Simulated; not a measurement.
# Ionisation potential and electron affinity of WSi2N4/WSi2N4 (MoSi2N4 type bilayer)

Aim: where the band edges of WSi2N4/WSi2N4 (MoSi2N4 type bilayer) lie below the vacuum, level by level.

Method: density functionals and G0W0, plane waves, PAW, Coulomb interaction cut off across the vacuum.

## Step 1: Set-up

The cell holds 14 atoms: 2 W, 8 N and 4 Si. Its edges and angles: a = 2.882 Å, b = 2.882 Å, c = 57.600 Å, α = 90.0°, β = 90.0°, γ = 120.0°. It derives from N4Si2W1. Regions: layer 1 (WSi2N4), 7 atoms (1 W, 4 N and 2 Si); layer 2 (WSi2N4), 7 atoms (1 W, 4 N and 2 Si). Vacuum lies along c.

As a file:

```xyz
14
Lattice="2.8823 0.0000 0.0000 -1.4412 2.4961 0.0000 0.0000 0.0000 57.6000" Properties=species:S:1:pos:R:3
W     0.0000    0.0000   23.6930
N     0.0000    1.6641   24.9350
N     0.0000    1.6641   22.4502
Si    0.0000    1.6641   26.6688
Si    0.0000    1.6641   20.7152
N     1.4412    0.8320   27.1732
N     1.4412    0.8320   20.2070
W     0.0000    1.6641   33.9070
N     0.0000    0.0000   35.1498
N     0.0000    0.0000   32.6650
Si    0.0000    0.0000   36.8848
Si    0.0000    0.0000   30.9312
N     1.4412    0.8320   37.3930
N     1.4412    0.8320   30.4268
```

The structure was relaxed with PBEsol-D3(BJ). In the band run's own cell and settings the largest force is 0.09 eV/Å. The runs that relaxed it are not among those shown. Spin-orbit coupling is left out unless a step names it. The Coulomb interaction is cut off across the vacuum.

## Step 2: PBEsol, 9×9×1 mesh

Levels along a band path, at the cheap level, show where the edges lie and whether the meshes to come will hold them.

This step: DFT, PBEsol, plane waves, PAW; PAW set soft_1.

Contents of input.yaml:

```yaml
crystal:
  lattice:
    - [2.8823017228, 0.0, 0.0]
    - [-1.4411508614, 2.4961465133, 0.0]
    - [0.0, 0.0, 57.6]
  atoms:
    - { symbol: W, position: [0.0, 0.0, 0.4113375034] }
    - { symbol: "N", position: [0.3333333333, 0.6666666667, 0.4328991526] }
    - { symbol: "N", position: [0.3333333333, 0.6666666667, 0.3897601813] }
    - { symbol: Si, position: [0.3333333333, 0.6666666667, 0.4630005138] }
    - { symbol: Si, position: [0.3333333333, 0.6666666667, 0.3596381681] }
    - { symbol: "N", position: [0.6666666667, 0.3333333333, 0.4717574588] }
    - { symbol: "N", position: [0.6666666667, 0.3333333333, 0.3508165489] }
    - { symbol: W, position: [0.3333333333, 0.6666666667, 0.5886624966] }
    - { symbol: "N", position: [0.0, 0.0, 0.6102398187] }
    - { symbol: "N", position: [0.0, 0.0, 0.5671008474] }
    - { symbol: Si, position: [0.0, 0.0, 0.6403618319] }
    - { symbol: Si, position: [0.0, 0.0, 0.5369994862] }
    - { symbol: "N", position: [0.6666666667, 0.3333333333, 0.6491834511] }
    - { symbol: "N", position: [0.6666666667, 0.3333333333, 0.5282425412] }
  periodic: [true, true, false]
kpoints:
  mp_grid: { grid: [9, 9, 1] }
  band_path:
    path:
      - [0, 0, 0]
      - [0.5, 0, 0]
      - [0.3333333333333, 0.3333333333333, 0]
      - [0, 0, 0]
    npoints: 10
hamiltonian:
  xc: pbesol
  pseudopotentials: { kind: paw, paw: { folder: soft_1 }, xc_functional: pbe }
scf:
  occupations: { method: fermi_dirac, width: 0.02 }
  n_extra_bands: 8
output:
  eigenvalues: true
  forces: true
  stress: true
  write_density: true
  write_potential: true
  elf: true
  volumetric_format: npy
```

On the command line:

```bash
> dft run input.yaml --threads 3 --pin off --max-ram 92160MiB --backend cuda --events-out ev --progress --plain --runs-dir out --devices 1 --max-vram 13GiB
```

Numbers of over 12 decimals in the logs are rounded to 6 here.

The log of the run:

```text
scf.n_extra_bands = 8 over 42 filled bands (N_el = 84.0): the run solves 50 bands
GPUs: using 1 of 1 available (devices: 1).
Engine: dft, x86_64-unknown-linux-gnu
Pseudopotentials: kind: paw
Pseudopotential: W, paw, valence charge 14, recommended cutoff 420 eV (normal), soft_1/W.paw
Pseudopotential: N, paw, valence charge 5, recommended cutoff 420 eV (normal), soft_1/N.paw
Pseudopotential: Si, paw, valence charge 4, recommended cutoff 420 eV (normal), soft_1/Si.paw
Functional definition: PBEsol
  exchange = pbesol_x
  correlation = pbesol_c
device memory: the entry about to start is reckoned to put 5.8 GiB on a device that reports 38.9 GiB free (of which the cap on the GPU budget leaves the run 13.0 GiB)
GPU FFT provider: cuFFT
GPU libraries: cuBLAS 13.8.2, cuFFT 12.4.0, cuSOLVER 12.3.4
Crystal: 14 atoms, lattice volume = 414.412 Å³
Basis set: ecut = 420 eV, 8101 PW (Γ), exchange–correlation on 40×40×800 points (8 copies of the dense FFT grid, shifted against one another)
Bands: 50, of which v1, the nominal top of the filled ones, is band 42 counted from 1 (41 counted from 0)
Symmetry: 12 space group operations
Space group: P-3m1 (ITA 164), of the structure as read, at distance tolerance 7.5e-5 Å
k-points: 12 of 81
Non-local potential: W, projectors of the file, l = 0: 3, l = 1: 2, l = 2: 2, l = 3: 1
Non-local potential: N, projectors of the file, l = 0: 2, l = 1: 2, l = 2: 1
Non-local potential: Si, projectors of the file, l = 0: 2, l = 1: 2, l = 2: 1
PAW form: soft (Blöchl's): semilocal exchange-correlation on the pseudo side does not see the compensation charge
PAW frozen core: W, regenerated for the run's functional, and the local potential with it (the file was generated under x = pbe(κ = 0.804, μ = 0.219515), c = pbe(β = 0.066725))
PAW frozen core: N, regenerated for the run's functional, and the local potential with it (the file was generated under x = pbe(κ = 0.804, μ = 0.219515), c = pbe(β = 0.066725))
PAW frozen core: Si, regenerated for the run's functional, and the local potential with it (the file was generated under x = pbe(κ = 0.804, μ = 0.219515), c = pbe(β = 0.066725))
PAW one-centre angular grid: W, 590 points (default); XC on 64 Gauss nodes
PAW one-centre angular grid: N, 110 points (default); XC on 64 Gauss nodes
PAW one-centre angular grid: Si, 110 points (default); XC on 64 Gauss nodes
Initial density: superposition of atomic densities (neutral atoms: chi_scale 0, normalization atom)
Initial wavefunctions: pseudopotential atomic-orbital guess
GPU buffer pool allocated for 160000 grid points (all kernels)
GPU transforms: local potential and band sums: pruned to the plane-wave sphere, on 20×20×400
Functional: x = pbesol(κ = 0.804, μ = 0.123457), c = pbesol(β = 0.046)
SCF iter   1: F=—  HF=-26058.092773 eV  |F-HF|=—  |Δ(HF+E_count)|=         —  Δρ=1.03e-1  dr2=4.74e1  ethr=3.10e-3  ⟨swp⟩=14.6  Hψ=4865  notcnv=0
preconditioner: auto → Resta (q_TF=auto, 2.091 Å⁻¹)  ε∞=2.3  [insulator: Δε(μ)=2.394 eV  Ē_g=12.983 eV  σ=0.020 eV  W_gap=1.00  n_scr=38 (ndim 8)  ℏωp=15.0 eV  f_vac=0.639  D(μ)=0.00/eV (n_scr^D=0)  ε∞_Penn≈2.3  vacuum switching on, ρ_ref=1.2e-2 e/Å³]
SCF iter   2: F=—  HF=-26045.522434 eV  |F-HF|=—  |Δ(HF+E_count)|=    1.26e1  Δρ=4.14e-2  dr2=7.40e0  ethr=3.10e-3  ⟨swp⟩=6.2  Hψ=2351  notcnv=0  defer=30
SCF iter   3: F=—  HF=-26044.287452 eV  |F-HF|=—  |Δ(HF+E_count)|=    1.23e0  Δρ=1.80e-2  dr2=9.35e-1  ethr=3.10e-3  ⟨swp⟩=5.2  Hψ=1572  notcnv=0  defer=30
SCF iter   4: F=—  HF=-26044.121555 eV  |F-HF|=—  |Δ(HF+E_count)|=   1.66e-1  Δρ=7.46e-3  dr2=1.56e-1  ethr=1.11e-3  ⟨swp⟩=3.8  Hψ=1145  notcnv=0  defer=30
SCF iter   5: F=—  HF=-26044.106412 eV  |F-HF|=—  |Δ(HF+E_count)|=   1.51e-2  Δρ=1.07e-3  dr2=9.13e-3  ethr=1.86e-4  ⟨swp⟩=3.8  Hψ=1353  notcnv=0  defer=30
SCF iter   6: F=—  HF=-26044.106501 eV  |F-HF|=—  |Δ(HF+E_count)|=   8.88e-5  Δρ=5.32e-4  dr2=1.54e-3  ethr=1.09e-5  ⟨swp⟩=5.1  Hψ=1535  notcnv=0  defer=30
SCF iter   7: F=—  HF=-26044.106957 eV  |F-HF|=—  |Δ(HF+E_count)|=   4.56e-4  Δρ=3.38e-4  dr2=1.94e-3  ethr=1.84e-6  ⟨swp⟩=4.2  Hψ=1501  notcnv=0  defer=30
SCF iter   8: F=—  HF=-26044.106835 eV  |F-HF|=—  |Δ(HF+E_count)|=   1.22e-4  Δρ=1.14e-4  dr2=1.08e-4  ethr=1.84e-6  ⟨swp⟩=3.1  Hψ=918  notcnv=0  defer=30
SCF iter   9: F=—  HF=-26044.106758 eV  |F-HF|=—  |Δ(HF+E_count)|=   7.76e-5  Δρ=4.50e-5  dr2=1.10e-5  ethr=1.28e-7  ⟨swp⟩=3.2  Hψ=1408  notcnv=0  defer=30
SCF iter  10: F=—  HF=-26044.106925 eV  |F-HF|=—  |Δ(HF+E_count)|=   1.68e-4  Δρ=1.19e-5  dr2=9.18e-7  ethr=1.31e-8  ⟨swp⟩=3.3  Hψ=1404  notcnv=0  defer=30
SCF iter  11: F=—  HF=-26044.106925 eV  |F-HF|=—  |Δ(HF+E_count)|=   3.27e-7  Δρ=5.02e-6  dr2=1.03e-7  ethr=1.19e-10  ⟨swp⟩=34.1  Hψ=9816  notcnv=0
SCF iter  12: F=-26044.106925 eV  HF=-26044.106925 eV  |F-HF|=4.10e-9  |Δ(HF+E_count)|=   5.00e-8  Δρ=1.66e-6  dr2=1.39e-8  ethr=1.19e-10  ⟨swp⟩=16.3  Hψ=7530  notcnv=0
SCF 1 converged in 12 iterations: F = -26044.106925 eV  dr2 = 1.39e-8
  Residual-converged pass: ⟨swp⟩=1.1  Hψ=659  notcnv=0  max |occ|·‖R‖ = 7.0e-9 eV (tolerance 1.0e-8 eV)  dr2=1.39e-8  dr2_onsite=4.88e-10  max |Δocc| = 0.0e0
[...]
device memory: the entry about to start is reckoned to put 4.1 GiB on a device that reports 42.4 GiB free (of which the cap on the GPU budget leaves the run 13.0 GiB)
NSCF: frozen V_eff on 31 k-points
WARN: The output density's exchange-correlation potential varies sharply where the density is thin. Do not read a vacuum level from v_tot or v_xc, or from such a field of the output density. On a cell that repeats whose density bears no net charge and no dipole along the vacuum's axis use v_es (v_loc + v_h of the components); under efield.dipole_correction with no amplitude use v_es + v_field, which holds any externa [...]
SCF converged after 12 iterations
Free energy (F): -26044.106925 eV
Harris-Foulkes:  -26044.106925 eV  (|F-HF|=4.10e-9)
Internal energy: -26044.106925 eV  (E = F + TS)
E sigma→0 (E₀):  -26044.106925 eV
Fermi energy:    -4.127058 eV
--- Per-component energies (eV) ---
  E_band       = -1730.950551
  E_kinetic    = 2076.781955
  E_local      = -711969.683150  (includes V_loc(G=0)·N_el)
  E_nonlocal   = 320.516805
  E_hartree    = 354804.771222
  E_xc         = -1237.734363
  E_vxc        = -1267.845033  (∫ρ·V_xc dr)
  E_paw        = -19881.959417  (= ΣΔE_a)
  E_vpaw       = -500.256018  (= ΣTr[D̂ρ^β])
  E_aug_tail   = 0.007234  (compensation charges beyond the density's cutoff)
  E_ewald      = 349842.398041
  E_core_change = 0.794749  (= ΣΔE_core)
  E_smearing   = -0.000000  (= −TS)
  E_closure    = -0.000000  (closes the sum)
  Σ components = -26044.106925   (vs F -26044.106925, Δ=0.00e0)
--- Forces (eV/Å), atoms counted from 1 ---
  atom   1  W      0.00000000     0.00000000    -0.02594879
  atom   2  N      0.00000000    -0.00000000     0.01173699
  atom   3  N      0.00000000    -0.00000000    -0.02200115
  atom   4  Si     0.00000000    -0.00000000     0.00625518
  atom   5  Si     0.00000000    -0.00000000    -0.08606519
  atom   6  N      0.00000000     0.00000000     0.00598651
  atom   7  N      0.00000000     0.00000000    -0.03766811
  atom   8  W     -0.00000000    -0.00000000     0.02594879
  atom   9  N     -0.00000000     0.00000000     0.02200115
  atom  10  N      0.00000000     0.00000000    -0.01173699
  atom  11  Si     0.00000000     0.00000000     0.08606519
  atom  12  Si    -0.00000000     0.00000000    -0.00625518
  atom  13  N      0.00000000    -0.00000000     0.03766811
  atom  14  N     -0.00000000    -0.00000000    -0.00598651
  max |Σ_I F_I| component: 4.63e-17 eV/Å
--- 2D stress c σ (N/m, compression-positive) ---
        7.231407      -0.000000       0.000000
       -0.000000       7.231407       0.000000
        0.000000       0.000000       0.000000
  P = ½ c Tr σ = 7.2314 N/m
--- Band table (eV; the first three rows and the last of 12) ---
  k-point 0: bands = [... 38 lower, -8.0370, -7.6761, -5.2124, -5.1405, -2.2194, -2.2194, -2.2193, -2.2193, ... 4 higher]
  k-point 1: bands = [... 38 lower, -7.7732, -7.5678, -5.4901, -5.4603, -2.4612, -2.3780, -2.2165, -2.2160, ... 4 higher]
  k-point 2: bands = [... 38 lower, -7.9016, -7.6517, -6.3021, -6.2921, -2.2887, -2.2094, -2.1174, -2.1166, ... 4 higher]
  k-point 11: bands = [... 38 lower, -7.8306, -7.6055, -5.5413, -5.5130, -3.0863, -3.0863, -0.4147, -0.4147, ... 4 higher]
```

Elapsed: 13 s, on 1 × NVIDIA H100 80GB HBM3 (shared by 6 runs) with 3 threads of AMD EPYC 7R13 (Zen 3), shared host; peak memory 1.1 GiB.

In the SCF lines HF is the Harris–Foulkes energy and dr2 the Hartree energy of the density residual, in eV; the loop may stop once dr2 is under the threshold and the program's other checks hold. Hψ counts applications of the Hamiltonian.

Numbers from this step:

```yaml
filled_bands: 42
gap: 2.054 eV
valence_top_at: Γ
conduction_bottom_at: K
least_direct_gap: 2.427 eV
cell_height: 57.60 Å
thickness_between_outer_atoms: 17.19 Å
ionisation_potential_top_face: 5.140 eV
electron_affinity_top_face: 3.086 eV
```

The gap is indirect, with the least direct gap 0.37 eV higher.

Table of planar mean of the electrostatic potential energy by height above the sheet's middle:

height above the sheet's middle (Å), planar mean of the electrostatic potential energy (eV) and a bar from the least value:
```
      -12        0.0 ##############################
      -11        0.0 ##############################
      -10       -0.4 ##############################
       -9      -10.9 ################
       -8      -19.4 ######
       -7       -5.9 #######################
       -6      -14.9 ###########
       -5      -23.8 
       -4      -13.9 ############
       -3       -6.8 #####################
       -2      -22.4 ##
       -1       -5.4 #######################
        0       -0.4 #############################
        1       -5.4 #######################
        2      -22.4 ##
        3       -6.8 #####################
        4      -13.9 ############
        5      -23.8 
        6      -14.9 ###########
        7       -5.9 #######################
        8      -19.4 ######
        9      -10.9 ################
       10       -0.4 ##############################
       11        0.0 ##############################
       12        0.0 ##############################
```

## Step 3: HSE06, 9×9×1 mesh

HSE06 mixes in a quarter of exact exchange at short range. Exchange couples all pairs of k points, which makes a full band path dear, so levels are read on the mesh and at chosen points.

This step: DFT, HSE06, plane waves, PAW; PAW set soft_1.

input.yaml: that of step 2 with these lines changed.

```diff
@@ -24,13 +24,9 @@
   band_path:
-    path:
-      - [0, 0, 0]
-      - [0.5, 0, 0]
-      - [0.3333333333333, 0.3333333333333, 0]
-      - [0, 0, 0]
-    npoints: 10
+    path: [[0.0, 0.0, 0.0], [0.5, 0.0, 0.0], [0.3333333333, 0.3333333333, 0.0]]
+    npoints: 1
 hamiltonian:
-  xc: pbesol
-  pseudopotentials: { kind: paw, paw: { folder: soft_1 }, xc_functional: pbe }
+  xc: hse06
+  pseudopotentials: { kind: paw, paw: { folder: soft_1 } }
 scf:
-  occupations: { method: fermi_dirac, width: 0.02 }
+  occupations: { method: fixed }
   n_extra_bands: 8
@@ -38,7 +34 @@
   eigenvalues: true
-  forces: true
-  stress: true
-  write_density: true
-  write_potential: true
-  elf: true
-  volumetric_format: npy
```

The log of the run:

```text
[...]
GPUs: using 1 of 1 available (devices: 1).
[...]
davidson cushion auto → on  (no smearing: the cushion is to keep the highest requested band from converging to the state above it; pin scf.eigensolver.cushion to override)
[...]
GPU FFT provider: cuFFT
GPU libraries: cuBLAS 13.8.2, cuFFT 12.4.0, cuSOLVER 12.3.4
Crystal: 14 atoms, lattice volume = 414.412 Å³
Basis set: ecut = 420 eV, 8101 PW (Γ)
Bands: 50, of which v1, the nominal top of the filled ones, is band 42 counted from 1 (41 counted from 0)
Symmetry: 12 space group operations
[...]
k-points: 12 of 81
[...]
GPU buffer pool allocated for 160000 grid points (all kernels)
[...]
iter 1 solved again at ethr=6.43e-2 eV; its pass at ethr=1.00e-1 eV (dr2=5.41e1 eV) is discarded
[...]
NSCF: frozen V_eff on 3 k-points
hybrid SCF converged: 2 outer / 10 inner (+10 warm-up), last move |dexx| = 1.97e-6 eV, tail = 1.34e-7 eV
Stability not checked: this state was not tested for a lower state beside it, because the functional holds exact exchange (a hybrid, or Hartree-Fock), whose exchange loop this test does not read (fock_operator; see scf.lower_state_search)
Free energy (F): -26403.596883 eV
Frozen-core exchange: fock
[...]
Internal energy: -26403.596883 eV  (E = F + TS)
E sigma→0 (E₀):  -26403.596883 eV
Fermi energy:    -5.561365 eV
[...]
--- Band table (eV; the first three rows and the last of 12) ---
  k-point 0: bands = [... 38 lower, -8.8517, -8.5693, -5.6259, -5.5614, -1.8017, -1.8017, -1.8017, -1.8017, ... 4 higher]
  k-point 1: bands = [... 38 lower, -8.6457, -8.4549, -5.9564, -5.9280, -2.0255, -1.9504, -1.8019, -1.8015, ... 4 higher]
  k-point 2: bands = [... 38 lower, -8.7998, -8.5507, -6.8377, -6.8293, -1.8594, -1.7850, -1.6958, -1.6950, ... 4 higher]
  k-point 11: bands = [... 38 lower, -8.7692, -8.5297, -5.9542, -5.9309, -2.9104, -2.9104, 0.2233, 0.2233, ... 4 higher]
  the weakly bound empty levels are not read free of the cell's end (exact_exchange)
```

It took 66 s on 1 × NVIDIA H100 80GB HBM3 (shared by 6 runs) with 3 threads; peak memory 2.6 GiB.

This step gave:

```yaml
gap: 2.651 eV
valence_top_at: Γ
conduction_bottom_at: K
least_direct_gap: 3.021 eV
cell_height: 57.60 Å
thickness_between_outer_atoms: 17.19 Å
ionisation_potential_top_face: 5.561 eV
electron_affinity_top_face: 2.910 eV
exact_exchange_fraction: 0.25
```

The gap stands +0.60 eV against PBEsol.

[end of part 1 of 2]

[Paths, hosts, dates, memory and timing lines, banners, echoed tables and standing remarks are left out of the program output.]

[Logs are printed without paths, hosts, clocks, repeated set-up lines and the standing remarks that a program may print on its own settings, such as how far it seeks lower states.]

[Runs of the session that timed out or met a known fault of the program may be left out.]

[Cells called generated may have been cut or substituted from an entry of the Crystallography Open Database or the Materials Project.]

[Hosts, paths, dates, database ids (printed as entryN), source tags and the programs' standing remarks are cut or masked in the printed files.]
